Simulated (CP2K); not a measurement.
# Inner-shell spectrum of 2-aminooxazole

Aim: the absorption lines of gas-phase 2-aminooxazole (C K edge), atom by atom, and how they depend on functional, basis and the core-level correction.

Program: CP2K 2026.2. Level of theory: linear-response TDDFT with core-valence separation, all-electron GAPW. Results are calculated unless marked as measured.

Report form: the programs' logs are mostly left out.

**1. The starting structure**

Bond lengths: N1–C2 1.334 Å, C2–N3 1.310 Å, N3–C4 1.372 Å, C4–C5 1.372 Å, C2–O6 1.362 Å, C5–O6 1.363 Å, N1–H7 1.012 Å, N1–H8 1.013 Å, C4–H9 1.081 Å, C5–H10 1.079 Å. Angles: N1–C2–N3 128.7°, N1–C2–O6 116.4°, N3–C2–O6 114.9°, C2–N1–H7 115.9°, C2–N1–H8 114.9°, H7–N1–H8 113.9°, C2–N3–C4 103.6°, N3–C4–C5 109.8°, N3–C4–H9 121.8°, C5–C4–H9 128.4°, C4–C5–O6 107.8°, C4–C5–H10 135.5°, O6–C5–H10 116.7°, C2–O6–C5 103.9°.

**2. Geometry**

The start structure is a rough guess, built from the bonding pattern.

run.inp

```
&GLOBAL
  PROJECT mol
  RUN_TYPE GEO_OPT
  PRINT_LEVEL LOW
  PREFERRED_DIAG_LIBRARY SCALAPACK
&END GLOBAL
&MOTION
  &GEO_OPT
    OPTIMIZER BFGS
    MAX_ITER 60
    MAX_FORCE 6.0E-4
    MAX_DR 6.0E-3
    RMS_DR 3.0E-3
  &END GEO_OPT
&END MOTION
&FORCE_EVAL
  &DFT
    BASIS_SET_FILE_NAME BASIS_MOLOPT_UZH
    POTENTIAL_FILE_NAME POTENTIAL_UZH
    CHARGE 0
    &MGRID
      CUTOFF 320
      REL_CUTOFF 40
    &END MGRID
    &SCF
      EPS_SCF 1.0E-6
      MAX_SCF 60
    &END SCF
    &XC
      &XC_FUNCTIONAL PBE
      &END XC_FUNCTIONAL
    &END XC
  &END DFT
  &SUBSYS
    &CELL
      ABC 12 12 12
      PERIODIC XYZ
    &END CELL
    &TOPOLOGY
      &CENTER_COORDINATES
      &END CENTER_COORDINATES
    &END TOPOLOGY
    &COORD
      N     1.925000    0.118400   -0.314300
      C     0.609000   -0.044600   -0.172000
      N    -0.095900   -1.144300   -0.276100
      C    -1.379000   -0.731000   -0.021000
      C    -1.389600    0.615200    0.242400
      O    -0.107100    1.067100    0.154100
      H     2.324400    0.919500    0.157300
      H     2.472000   -0.728300   -0.219100
      H    -2.213500   -1.417600   -0.039600
      H    -2.145200    1.345700    0.488300
    &END COORD
    &KIND N
      BASIS_SET TZV2P-MOLOPT-PBE-GTH-q5
      POTENTIAL GTH-PBE-q5
    &END KIND
    &KIND C
      BASIS_SET TZV2P-MOLOPT-PBE-GTH-q4
      POTENTIAL GTH-PBE-q4
    &END KIND
    &KIND O
      BASIS_SET TZV2P-MOLOPT-PBE-GTH-q6
      POTENTIAL GTH-PBE-q6
    &END KIND
    &KIND H
      BASIS_SET TZV2P-MOLOPT-PBE-GTH-q1
      POTENTIAL GTH-PBE-q1
    &END KIND
  &END SUBSYS
&END FORCE_EVAL
```

Command:

```bash
$ OMP_NUM_THREADS=2 cp2k.psmp -i run.inp -o run.out
```

Wall time 3.4 min (2 threads of Arm Neoverse V1, shared host); peak memory 0.99 GiB; 5.7 min of CPU time.

The optimisation converged. Bond lengths (Å): N1–C2 1.374, C2–N3 1.307, C2–O6 1.369, N3–C4 1.398, C4–C5 1.357, C5–O6 1.398, N–H 1.015, C–H 1.081 to 1.085.

**3. C K edge, PBEh(45%), aug-cc-pVDZ**

One atom of each bonding pattern is excited: C2 (bonded to 2 N and O), C4 (bonded to C, N and H) and C5 (bonded to C, O and H).

run.inp

```
&GLOBAL
  PROJECT mol
  RUN_TYPE ENERGY
  PRINT_LEVEL LOW
  PREFERRED_DIAG_LIBRARY SCALAPACK
&END GLOBAL
&FORCE_EVAL
  &DFT
    BASIS_SET_FILE_NAME EMSL_BASIS_SETS
    POTENTIAL_FILE_NAME POTENTIAL
    AUTO_BASIS RI_XAS MEDIUM
    CHARGE 0
    &MGRID
      CUTOFF 300
      REL_CUTOFF 50
      NGRIDS 5
    &END MGRID
    &QS
      METHOD GAPW
    &END QS
    &POISSON
      PERIODIC NONE
      PSOLVER WAVELET
    &END POISSON
    &SCF
      SCF_GUESS ATOMIC
      EPS_SCF 1.0E-07
      MAX_SCF 60
    &END SCF
    &XC
      &XC_FUNCTIONAL
        &HYB_GGA_XC_PBEH
          _BETA 0.45
        &END HYB_GGA_XC_PBEH
      &END XC_FUNCTIONAL
      &HF
        FRACTION 0.45
        &MEMORY
          MAX_MEMORY 4800
        &END MEMORY
      &END HF
    &END XC
    &XAS_TDP
      &DONOR_STATES
        DEFINE_EXCITED BY_INDEX
        ATOM_LIST 2 4 5
        STATE_TYPES 1s 1s 1s
        N_SEARCH 6
        LOCALIZE
      &END DONOR_STATES
      TAMM_DANCOFF T
      N_EXCITED 30
      GRID C 150 200
      &KERNEL
        RI_REGION 3
        &XC_FUNCTIONAL
          &HYB_GGA_XC_PBEH
            _BETA 0.45
          &END HYB_GGA_XC_PBEH
        &END XC_FUNCTIONAL
        &EXACT_EXCHANGE
          FRACTION 0.45
        &END EXACT_EXCHANGE
      &END KERNEL
    &END XAS_TDP
    &LOCALIZE
    &END LOCALIZE
  &END DFT
  &SUBSYS
    &CELL
      ABC 13 13 13
      PERIODIC NONE
    &END CELL
    &TOPOLOGY
      &CENTER_COORDINATES
      &END CENTER_COORDINATES
    &END TOPOLOGY
    &COORD
      N     1.964821    0.097507   -0.309652
      C     0.613027   -0.056967   -0.117556
      N    -0.098815   -1.148135   -0.218233
      C    -1.409612   -0.706132   -0.015451
      C    -1.423005    0.632119    0.206131
      O    -0.100801    1.082698    0.139546
      H     2.389200    0.882408    0.174356
      H     2.484502   -0.770846   -0.230239
      H    -2.246647   -1.395281   -0.044884
      H    -2.172669    1.382630    0.415983
    &END COORD
    &KIND N
      BASIS_SET aug-cc-pVDZ
      POTENTIAL ALL
    &END KIND
    &KIND C
      BASIS_SET aug-cc-pVDZ
      POTENTIAL ALL
    &END KIND
    &KIND O
      BASIS_SET aug-cc-pVDZ
      POTENTIAL ALL
    &END KIND
    &KIND H
      BASIS_SET aug-cc-pVDZ
      POTENTIAL ALL
    &END KIND
  &END SUBSYS
&END FORCE_EVAL
```

It took 77 s on 2 threads; peak memory 1.8 GiB.

174 basis functions. The leading line of an atom is its first one with 35 % of the strongest within 2.5 eV of its lowest line over the strength cut. The first lines with a strength over 0.0015, states within 0.01 eV together:

```csv
atom,energy (eV),states,"strength, one atom"
C2 (bonded to 2 N and O),284.37,1,0.0714
,288.35,1,0.0038
,288.41,1,0.0149
,288.98,1,0.0087
,289.65,1,0.0188
,290.32,1,0.0052
,290.40,1,0.0042
"C4 (bonded to C, N and H)",282.42,1,0.0535
,284.98,1,0.0096
,285.40,1,0.0022
,285.58,1,0.0035
,285.93,1,0.0021
,286.48,1,0.0019
,286.58,1,0.0017
"C5 (bonded to C, O and H)",282.98,1,0.0506
,285.32,1,0.0223
,285.72,1,0.0108
,286.49,1,0.0086
,286.61,1,0.0022
,286.77,1,0.0040
,287.04,1,0.0028
```

On this uncorrected scale the thresholds (GW2X ionisation energy less its shift, from the run below) lie at C2 289.4, C4 286.7 and C5 287.3 eV; lines above them are discretised continuum.

Broadened with Gaussians of full width 0.5 eV, alike atoms added (oscillator strength per eV; rows of zeros left out):

```csv
E (eV),sum,C2,C4,C5
281.75,0.001,0.000,0.001,0.000
282.00,0.014,0.000,0.014,0.000
282.25,0.073,0.000,0.073,0.000
282.50,0.101,0.000,0.093,0.008
282.75,0.083,0.000,0.030,0.053
283.00,0.097,0.000,0.003,0.094
283.25,0.043,0.000,0.000,0.043
283.50,0.005,0.000,0.000,0.005
283.75,0.002,0.002,0.000,0.000
284.00,0.031,0.031,0.000,0.000
284.25,0.115,0.115,0.000,0.000
284.50,0.111,0.109,0.001,0.000
284.75,0.038,0.026,0.010,0.001
285.00,0.034,0.002,0.019,0.013
285.25,0.054,0.000,0.013,0.041
285.50,0.052,0.000,0.011,0.041
285.75,0.034,0.000,0.009,0.026
286.00,0.016,0.000,0.006,0.010
286.25,0.017,0.000,0.006,0.011
286.50,0.037,0.000,0.014,0.023
286.75,0.036,0.000,0.015,0.022
287.00,0.024,0.000,0.006,0.017
287.25,0.024,0.002,0.005,0.017
287.50,0.038,0.002,0.025,0.010
287.75,0.060,0.001,0.042,0.016
288.00,0.070,0.006,0.028,0.036
288.25,0.069,0.028,0.012,0.028
288.50,0.052,0.035,0.006,0.011
288.75,0.035,0.020,0.011,0.004
289.00,0.035,0.019,0.013,0.003
289.25,0.027,0.016,0.007,0.004
289.50,0.041,0.030,0.006,0.005
289.75,0.045,0.033,0.009,0.004
290.00,0.035,0.015,0.016,0.004
290.25,0.045,0.021,0.019,0.006
290.50,0.044,0.027,0.011,0.006
290.75,0.031,0.019,0.007,0.006
291.00,0.021,0.009,0.007,0.005
291.25,0.019,0.005,0.005,0.008
291.50,0.027,0.008,0.007,0.012
291.75,0.029,0.011,0.008,0.010
292.00,0.019,0.010,0.003,0.006
```

**4. GW2X correction, C K edge**

Changed: GW2X switched on. The orbitals of the earlier run with this functional and basis are copied in, so most of the SCF is skipped.

run.inp, as its differences from that of step 3:

```diff
@@ -25,3 +25,3 @@
     &SCF
-      SCF_GUESS ATOMIC
+      SCF_GUESS RESTART
       EPS_SCF 1.0E-07
@@ -64,2 +64,4 @@
       &END KERNEL
+      &GW2X
+      &END GW2X
     &END XAS_TDP
```

The job ended after 30 s (2 threads; peak memory 1.8 GiB; 52 s of CPU time).

The closing ENERGY line (-299.703 Ha) differs from the SCF total energy (-301.158 Ha); it is printed after the GW2X step and isn't used here.

Against PBEh(45%) in aug-cc-pVDZ, the leading lines move by +5.78 eV (C2, to 290.15), +5.93 eV (C4, to 288.35) and +5.86 eV (C5, to 288.84).

```csv
atom,GW2X shift (eV),core ionisation energy (eV),leading line (eV),term value (eV)
C2,5.78,295.21,290.15,5.06
C4,5.93,292.61,288.35,4.26
C5,5.86,293.18,288.84,4.34
```

**5. Another functional, C K edge**

Changed: functional from PBEh(45%) to PBE0.

run.inp, as its differences from that of step 3:

```diff
@@ -32,3 +32,2 @@
         &HYB_GGA_XC_PBEH
-          _BETA 0.45
         &END HYB_GGA_XC_PBEH
@@ -36,3 +35,3 @@
       &HF
-        FRACTION 0.45
+        FRACTION 0.25
         &MEMORY
@@ -57,3 +56,2 @@
           &HYB_GGA_XC_PBEH
-            _BETA 0.45
           &END HYB_GGA_XC_PBEH
@@ -61,3 +59,3 @@
         &EXACT_EXCHANGE
-          FRACTION 0.45
+          FRACTION 0.25
         &END EXACT_EXCHANGE
```

Elapsed: 74 s, on 2 threads; peak memory 1.8 GiB; 2.1 min of CPU time.

Against PBEh(45%) in aug-cc-pVDZ, the leading lines move by -5.14 eV (C2, to 279.23), -5.47 eV (C4, to 276.95) and -5.53 eV (C5, to 277.45); the strength of C2's goes from 0.0714 to 0.0561. The next line of C2 over the strength cut lies 2.10 eV higher, against 3.98.

**6. GW2X on another functional, C K edge**

Changed: functional from PBEh(45%) to PBE0 and GW2X switched on. The orbitals of the earlier run with this functional and basis are copied in, so most of the SCF is skipped.

run.inp, as its differences from that of step 3:

```diff
@@ -25,3 +25,3 @@
     &SCF
-      SCF_GUESS ATOMIC
+      SCF_GUESS RESTART
       EPS_SCF 1.0E-07
@@ -32,3 +32,2 @@
         &HYB_GGA_XC_PBEH
-          _BETA 0.45
         &END HYB_GGA_XC_PBEH
@@ -36,3 +35,3 @@
       &HF
-        FRACTION 0.45
+        FRACTION 0.25
         &MEMORY
@@ -57,3 +56,2 @@
           &HYB_GGA_XC_PBEH
-            _BETA 0.45
           &END HYB_GGA_XC_PBEH
@@ -61,5 +59,7 @@
         &EXACT_EXCHANGE
-          FRACTION 0.45
+          FRACTION 0.25
         &END EXACT_EXCHANGE
       &END KERNEL
+      &GW2X
+      &END GW2X
     &END XAS_TDP
```

It took 30 s on 2 threads; peak memory 1.8 GiB.

The closing ENERGY line (-299.689 Ha) differs from the SCF total energy (-301.147 Ha); it is printed after the GW2X step and isn't used here.

Against PBEh(45%) in aug-cc-pVDZ, the leading lines move by +7.74 eV (C2, to 292.11), +7.65 eV (C4, to 290.07) and +7.51 eV (C5, to 290.49). The next line of C2 over the strength cut lies 2.10 eV higher, against 3.98.

```csv
atom,GW2X shift (eV),core ionisation energy (eV),leading line (eV),term value (eV)
C2,12.89,294.74,292.11,2.63
C4,13.12,292.37,290.07,2.30
C5,13.04,292.92,290.49,2.43
```

**7. Another basis, C K edge**

Changed: basis from aug-cc-pVDZ to aug-pc-1.

run.inp, as its differences from that of step 3:

```diff
@@ -90,3 +90,3 @@
     &KIND N
-      BASIS_SET aug-cc-pVDZ
+      BASIS_SET aug-pc-1
       POTENTIAL ALL
@@ -94,3 +94,3 @@
     &KIND C
-      BASIS_SET aug-cc-pVDZ
+      BASIS_SET aug-pc-1
       POTENTIAL ALL
@@ -98,3 +98,3 @@
     &KIND O
-      BASIS_SET aug-cc-pVDZ
+      BASIS_SET aug-pc-1
       POTENTIAL ALL
@@ -102,3 +102,3 @@
     &KIND H
-      BASIS_SET aug-cc-pVDZ
+      BASIS_SET aug-pc-1
       POTENTIAL ALL
```

Wall time 79 s (2 threads); peak memory 1.8 GiB; 2.3 min of CPU time.

Against PBEh(45%) in aug-cc-pVDZ, the leading lines move by -0.21 eV (C2, to 284.16), -0.28 eV (C4, to 282.14) and -0.28 eV (C5, to 282.70); the strength of C2's goes from 0.0714 to 0.0755.

```csv
atom,energy (eV),states,"strength, one atom"
C2 (bonded to 2 N and O),284.16,1,0.0755
,288.14,1,0.0052
,288.19,1,0.0120
,288.30,1,0.0019
"C4 (bonded to C, N and H)",282.14,1,0.0564
,284.71,1,0.0096
,285.12,1,0.0023
,285.30,1,0.0036
"C5 (bonded to C, O and H)",282.70,1,0.0532
,285.05,1,0.0233
,285.46,1,0.0112
,286.20,1,0.0087
```

**8. Full TDDFT, C K edge**

Changed: the Tamm–Dancoff approximation dropped. The orbitals of the earlier run with this functional and basis are copied in, so most of the SCF is skipped.

run.inp, as its differences from that of step 3:

```diff
@@ -25,3 +25,3 @@
     &SCF
-      SCF_GUESS ATOMIC
+      SCF_GUESS RESTART
       EPS_SCF 1.0E-07
@@ -50,3 +50,3 @@
       &END DONOR_STATES
-      TAMM_DANCOFF T
+      TAMM_DANCOFF F
       N_EXCITED 30
```

Run time: 28 s. Hardware: 2 threads; peak memory 1.7 GiB.

Against PBEh(45%) in aug-cc-pVDZ, the leading lines move by -0.01 eV (C2, to 284.36), 0.00 eV (C4, to 282.42) and 0.00 eV (C5, to 282.98).

**9. The C K edge level by level**

```csv
level,exact exchange (%),C2 (eV),C4 (eV),C5 (eV)
PBE0,25,279.23,276.95,277.45
PBEh(45%),45,284.37,282.42,282.98
PBE0 + GW2X,25,292.11,290.07,290.49
PBEh(45%) + GW2X,45,290.15,288.35,288.84
```

Leading lines.

**10. What came out**

```json
{
 "C 1s ionisation energy, PBEh(45%) + GW2X": "C2 295.21, C4 292.61 and C5 293.18 eV",
 "C K edge, leading lines, PBEh(45%) + GW2X": "C2 290.15 eV, C4 288.35 eV and C5 288.84 eV"
}
```

In words: With GW2X the ionisation energy of C2 follows the functional less (294.74 and 295.21 eV) than the term value does (2.63 and 5.06 eV). At the C K edge the leading line of C2 moves from 279.2 eV (PBE0) to 284.4 eV (PBEh(45%)); with GW2X it lies at 292.1 eV (PBE0) and 290.1 eV (PBEh(45%)). At PBEh(45%) + GW2X the leading lines run from C4 (bonded to C, N and H) to C2 (bonded to 2 N and O) over 1.80 eV. Lines are vertical, at one geometry, with no vibrational structure. GW2X ionisation energies and lines can be off by 1 to 2 eV either way, and a good line position may hide errors that cancel. These values hold no scalar relativity, about 0.1 eV for C 1s. Rydberg lines, and the discretised continuum above threshold, depend on the basis and the box.

[Logs are printed without paths, hosts, clocks, repeated set-up lines and the standing remarks that a program may print on its own settings, such as how far it seeks lower states.]

[Hosts, paths, dates, database ids (printed as entryN), source tags and the programs' standing remarks are cut or masked in the printed files.]
